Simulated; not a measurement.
# Gaps and forces of antifluorite-type Na2S, size series (336 atoms) up the ladder of functionals, part 2 of 2

Wanted: a ladder of functionals for antifluorite-type Na2S, size series (336 atoms) at one geometry.

Kohn-Sham DFT, PBE, PAW (set soft_2), plane waves.

The cell: 112 S and 224 Na. Sampling is at Γ alone, for a cell whose shortest periodic width is 13 Å.

So far. Step 2 (Plane-wave single point): Mean Löwdin charges: Na +0.64, S -1.18 e (they miss 0.37 % of the electrons, so they add up to more than the cell's charge). The largest share in the top eV of filled states is S p (96 % of the projected weight), and in the lowest eV of empty states Na s (66 % of the projected weight).

**4. Functional HSE06**

HSE06 mixes in a quarter of exact exchange at short range, which counters self-interaction, at a higher cost.

This step: Kohn-Sham DFT, HSE06, PAW (set soft_2), plane waves.

Contents of input.yaml:

```yaml
crystal:
  lattice:
    - [13.08, 0.0, 0.0]
    - [0.0, 13.08, 0.0]
    - [0.0, 0.0, 45.78]
  atoms:
    [... the 336 atom lines of step 2 ...]
kpoints:
  mp_grid: { grid: [1, 1, 1] }
hamiltonian:
  xc: hse06
scf:
  occupations: { method: fixed }
output:
  forces: true
  stress: true
  populations: true
  dos:
    method: { smearing: { sigma: 0.08 } }
    de: 0.1
    projected: { site_lists: { Na: [Na], S: [S] } }
  eigenvalues: true
```

Launch:

```bash
dft run input.yaml --threads 32 --pin off --max-ram 143360MiB --backend cuda --events-out ev --progress --plain --runs-dir out
```

Numbers of over 12 decimals in the logs are rounded to 6 here.

The log of the run:

```text
Warning: output.stress: scf.convergence.dr2_threshold = 1e-7 eV (the SCF's general default) is looser than the 1.6e-9 eV advised for a printed stress (1e-10 eV for each atom of the cell: 336, of which 16 are counted). What an SCF threshold leaves in a stress goes as its square root, and in the free energy as the threshold itself, and one threshold admits the most on a small cell: [...]
Warning: output.stress: scf.exx.energy_threshold = 1e-6 eV is looser than the 1.6e-7 eV advised for a stress under a hybrid functional (1e-8 eV for each atom of the cell: 336, of which 16 are counted). Every SCF of the exchange loop can meet its threshold on dr2 while the loop round them stops early: [...]
[...]
davidson cushion auto → on  (no smearing: the cushion is to keep the highest requested band from converging to the state above it; pin scf.eigensolver.cushion to override)
[...]
GPU FFT provider: cuFFT
GPU libraries: cuBLAS 13.8.1, cuFFT 12.4.0, cuSOLVER 12.3.2
[...]
Crystal: 336 atoms, lattice volume = 7832.335 Å³
Basis set: ecut = 420 eV, 152961 PW (Γ), exchange–correlation on 180×180×640 points (8 copies of the dense FFT grid, shifted against one another)
Bands: 1680, of which v1, the nominal top of the filled ones, is band 1344 counted from 1 (1343 counted from 0)
Symmetry: 1 space group operations
[...]
k-points: 1
[...]
GPU buffer pool allocated for 2592000 grid points (all kernels)
[...]
SCF iter   1: F=—  HF=-434350.148151 eV  |F-HF|=—  |Δ(HF+E_count)|=         —  Δρ=1.11e-3  dr2=2.16e-1  ethr=1.77e-3  ⟨swp⟩=14.0  Hψ=9916  notcnv=0  reapply=1
[...]
SCF iter   4: F=-434350.137343 eV  HF=-434350.137218 eV  |F-HF|=1.24e-4  |Δ(HF+E_count)|=   6.59e-4  Δρ=5.44e-5  dr2=5.07e-4  ethr=4.78e-8  ⟨swp⟩=5.0  Hψ=4535  notcnv=0
SCF 1 stopped early in 4 iterations: F = -434350.137343 eV  dr2 = 5.07e-4
[...]
GPU FFT provider: cuFFT
GPU libraries: cuBLAS 13.8.1, cuFFT 12.4.0, cuSOLVER 12.3.2
[...]
GPU buffer pool allocated for 2592000 grid points (all kernels)
[...]
Exchange kernel: α = 0.2500, screened, ω = 0.2079 Å⁻¹, Wigner–Seitz truncation, v(0) = 1017.1726 eV·Å³, q-mesh 1×1×1, nearest image of the exchange supercell L = 13.08 Å, pair-density grid 60×60×192, without the augmentation charges, whose exchange is taken in its separable form (sized by the pseudopotential files, [...]
Frozen-core exchange: fock
SCF iter   1: F=—  HF=-434462.152450 eV  |F-HF|=—  |Δ(HF+E_count)|=         —  Δρ=5.20e-3  dr2=1.25e0  ethr=1.89e-7  ⟨swp⟩=10.0  Hψ=11459  notcnv=0  reapply=1
[...]
SCF iter   6: F=—  HF=-434461.827578 eV  |F-HF|=—  |Δ(HF+E_count)|=   1.33e-4  Δρ=2.02e-5  dr2=1.93e-4  ethr=3.00e-8  ⟨swp⟩=4.0  Hψ=4574  notcnv=0
SCF iter   7: F=-434461.827528 eV  HF=-434461.827530 eV  |F-HF|=2.01e-6  |Δ(HF+E_count)|=   4.79e-5  Δρ=6.00e-6  dr2=3.40e-5  ethr=6.04e-9  ⟨swp⟩=4.0  Hψ=4324  notcnv=0
SCF 2 stopped early in 7 iterations: F = -434461.827528 eV  dr2 = 3.40e-5
  Residual-converged pass: ⟨swp⟩=3.0  Hψ=4689  notcnv=0  max |occ|·‖R‖ = 4.4e-6 eV (tolerance 6.7e-6 eV)  dr2=3.39e-5  dr2_onsite=9.31e-8  max |Δocc| = 0.0e0
[...]
hybrid outer 1: dexx = +3.995e-1 eV, tail = 6.94e-4 eV
GPU FFT provider: cuFFT
GPU libraries: cuBLAS 13.8.1, cuFFT 12.4.0, cuSOLVER 12.3.2
[...]
GPU buffer pool allocated for 2592000 grid points (all kernels)
[...]
Frozen-core exchange: fock
SCF iter   1: F=—  HF=-434461.817011 eV  |F-HF|=—  |Δ(HF+E_count)|=         —  Δρ=4.77e-5  dr2=8.72e-5  ethr=1.29e-7  ⟨swp⟩=5.0  Hψ=3779  notcnv=0
[...]
SCF iter   5: F=-434461.816970 eV  HF=-434461.816970 eV  |F-HF|=5.06e-9  |Δ(HF+E_count)|=   9.14e-9  Δρ=1.18e-7  dr2=1.06e-8  ethr=4.37e-11 (applied; sched 1.00e-12)  ⟨swp⟩=2.0  Hψ=3700  notcnv=0
SCF 3 converged in 5 iterations: F = -434461.816970 eV  dr2 = 1.06e-8
[...]
hybrid outer 2: dexx = +8.956e-6 eV, tail = 1.12e-7 eV, Δε = 2.84e-3 eV (about 5.29e-5 eV left of the loop's levels), ΔF = 2.01e-3 eV/Å (tail 2.17e-4)
GPU FFT provider: cuFFT
GPU libraries: cuBLAS 13.8.1, cuFFT 12.4.0, cuSOLVER 12.3.2
[...]
GPU buffer pool allocated for 2592000 grid points (all kernels)
[...]
Frozen-core exchange: fock
SCF iter   1: F=—  HF=-434461.816969 eV  |F-HF|=—  |Δ(HF+E_count)|=         —  Δρ=2.20e-7  dr2=9.30e-9  ethr=2.40e-11 (applied; sched 2.08e-11)  ⟨swp⟩=10.0  Hψ=4735  notcnv=0  reapply=1
SCF iter   2: F=-434461.816969 eV  HF=-434461.816969 eV  |F-HF|=1.98e-9  |Δ(HF+E_count)|=   1.69e-9  Δρ=1.04e-7  dr2=2.25e-9  ethr=4.37e-11 (applied; sched 1.00e-12)  ⟨swp⟩=2.0  Hψ=3700  notcnv=0
SCF 4 converged in 2 iterations: F = -434461.816969 eV  dr2 = 2.25e-9
[...]
the search or the solves at the SCF's close seem to have found levels that the self-consistency loop had missed (the run counts 1). By its estimate they hold under 1e-12 electrons; where the run keeps them, the occupations were computed again with them
hybrid SCF converged: 3 outer / 14 inner (+4 warm-up), last move |dexx| = 7.93e-10 eV, tail = 5.03e-9 eV
Stability not checked: this state was not tested for a lower state beside it, because the functional holds exact exchange (a hybrid, or Hartree-Fock), whose exchange loop this test does not read (fock_operator; see scf.lower_state_search)
Free energy (F): -434461.816969 eV
Frozen-core exchange: fock
[...]
Internal energy: -434461.816969 eV  (E = F + TS)
E sigma→0 (E₀):  -434461.816969 eV
Fermi energy:    1.379282 eV
[...]
Σ components = -434461.816969   (vs F -434461.816969, Δ=5.82e-11)
--- Forces (eV/Å), atoms counted from 1 ---
[... 336 lines of forces left out ...]
  max |Σ_I F_I| component: 3.98e-4 eV/Å
--- Stress (GPa, compression-positive) ---
       -0.161761      -0.004911       0.022495
       -0.004911      -0.161879      -0.005233
        0.022495      -0.005233      -0.184404
  P = ⅓ Tr σ = -0.1693 GPa (-1.693 kbar)
--- Band table (eV) ---
[... left out ...]
--- Löwdin populations: 336 sites ---
  site symbol       q [e]
[... 336 lines, one an atom, left out ...]
  spilling = 0.003756 (of n_electrons = 2688.000000)
```

Elapsed: 3.7 min, on 1 × NVIDIA GB200 with 32 threads of Arm Neoverse V2, shared host; peak memory 50 GiB.

That memory is the host's; the program planned up to 51.2 GiB on the GPU.

The program notes that the exchange threshold is loose for the stress and the SCF threshold is loose for the stress.

Forces differ from the reference by 3.6 meV/Å r.m.s., 3.5 % of their size; the pressure by -0.60 GPa and the gap by +0.98 eV. It took 3.7 min and 18 cycles; the reference's time can't be set against it, since the two runs asked for unlike analyses.

Numbers from this run:

```
free energy                                      : -434461.8170 eV
free energy per atom                             : -1293.0411 eV/atom
SCF cycles                                       : 18
pressure                                         : -0.1693 GPa
r.m.s. force component                           : 0.1039 eV/Å
longest force                                    : 0.5368 eV/Å
Fermi energy                                     : 1.379 eV
gap (highest filled to lowest empty level) : 3.402 eV
spilling of the projection                       : 0.003756
```

Length of the force by element:

| element | coordination | atoms | mean length of the force (eV/Å) | spread | least | most |
| --- | --- | --- | --- | --- | --- | --- |
| Na | all | 224 | 0.137 | 0.0605 | 0.0293 | 0.44 |
| S | all | 112 | 0.212 | 0.086 | 0.0642 | 0.537 |

Löwdin charges by element (they lack the spilled electrons, 0.030 e an atom on average):

| element | coordination | atoms | mean charge (e) | spread | least | most |
| --- | --- | --- | --- | --- | --- | --- |
| Na | all | 224 | 0.653 | 8.0e-4 | 0.650 | 0.655 |
| S | all | 112 | -1.22 | 0.0017 | -1.22 | -1.21 |

Density of states as counts of states in windows of 1 eV (from the Fermi level), total and some projections:

| from (eV) | to (eV) | total | S p | Na s |
| --- | --- | --- | --- | --- |
| -10 | -3 | 0.0 | 0.0 | 0.0 |
| -3 | -2 | 0.1 | 0.1 | 0.0 |
| -2 | -1 | 252.2 | 201.2 | 46.1 |
| -1 | 0 | 417.7 | 401.0 | 8.1 |
| 0 | 1 | 1.9 | 1.8 | 0.0 |
| 1 | 3 | 0.0 | 0.0 | 0.0 |
| 3 | 4 | 6.0 | 0.2 | 4.1 |
| 4 | 5 | 35.8 | 2.9 | 10.5 |

The curve was stored every 0.100 eV, coarse against its broadening of 0.08 eV, so these counts are rough.

With fixed occupations the program's Fermi level is the highest filled level; weight inside the gap is the broadening of levels at its edges.

Between -26 and -10 eV lie 1568 more states.

The stored curve holds about 2240 of the 2688 electrons; the rest, give or take the few that broadening carries across the Fermi level, lie in deeper levels below its range.

Not all projections were asked for or kept, so they needn't add up to the total.

The levels nearest the highest filled one (over half full), pooled over k-points and spins:

| level less the highest filled one (eV) | occupation |
| --- | --- |
| -0.0816 | 2 |
| -0.0616 | 2 |
| -0.0578 | 2 |
| -0.0224 | 2 |
| -0.0055 | 2 |
| 0 | 2 |
| 3.40 | 0 |
| 3.63 | 0 |
| 3.65 | 0 |
| 4.17 | 0 |
| 4.19 | 0 |
| 4.67 | 0 |

**5. The ladder side by side**

Each row is set against the plane-wave reference (Kohn-Sham DFT, PBE, PAW (set soft_2), plane waves; r.m.s. force component 0.102 eV/Å). Times are for 1 × NVIDIA GB200 with 32 threads of Arm Neoverse V2, shared host. The reference's time includes grids, which some other runs skip.

| run | Δ force, r.m.s. (meV/Å) | share of r.m.s. force (%) | Δ pressure (GPa) | Δ gap (eV) | cycles | time | host memory (GiB) | planned on the GPU (GiB) |
| --- | --- | --- | --- | --- | --- | --- | --- | --- |
| reference | - | - | - | - | 8 | 7 s | 3.1 | 26 |
| functional HSE06 | 3.62 | 3.55 | -0.601 | 0.984 | 18 | 3.7 min | 50 | 51 |

**6. Outcome**

| Quantity | Value |
| --- | --- |
| free energy per atom | -1292.7094 eV/atom |
| density | 1.853 g/cm³ |
| pressure | 0.4313 GPa |
| r.m.s. force component | 0.1021 eV/Å |
| gap (highest filled to lowest empty level) | 2.419 eV |
| wall time of the 2 DFT runs | 3.8 min |

In words: Changes of model move the forces as follows: functional HSE06 (3.5 %). The gap changes by +0.98 eV with HSE06.

The highest filled and lowest empty levels differ by 2.42 eV at Γ alone; the mesh holds the band edges only if they fold onto it, so the gap at this level can be narrower or closed, while semilocal functionals tend to narrow gaps against experiment. With the cutoffs above, all Na atoms have 4 and all S atoms have 8 bonded neighbours.

**Limits.** The geometry was built by rule, was displaced at random and isn't relaxed at this level: its force components are 0.10 eV/Å r.m.s.

[Logs are printed without paths, hosts, clocks, repeated set-up lines and the standing remarks that a program may print on its own settings, such as how far it seeks lower states.]

[Hosts, paths, dates, database ids (printed as entryN), source tags and the programs' standing remarks are cut or masked in the printed files.]
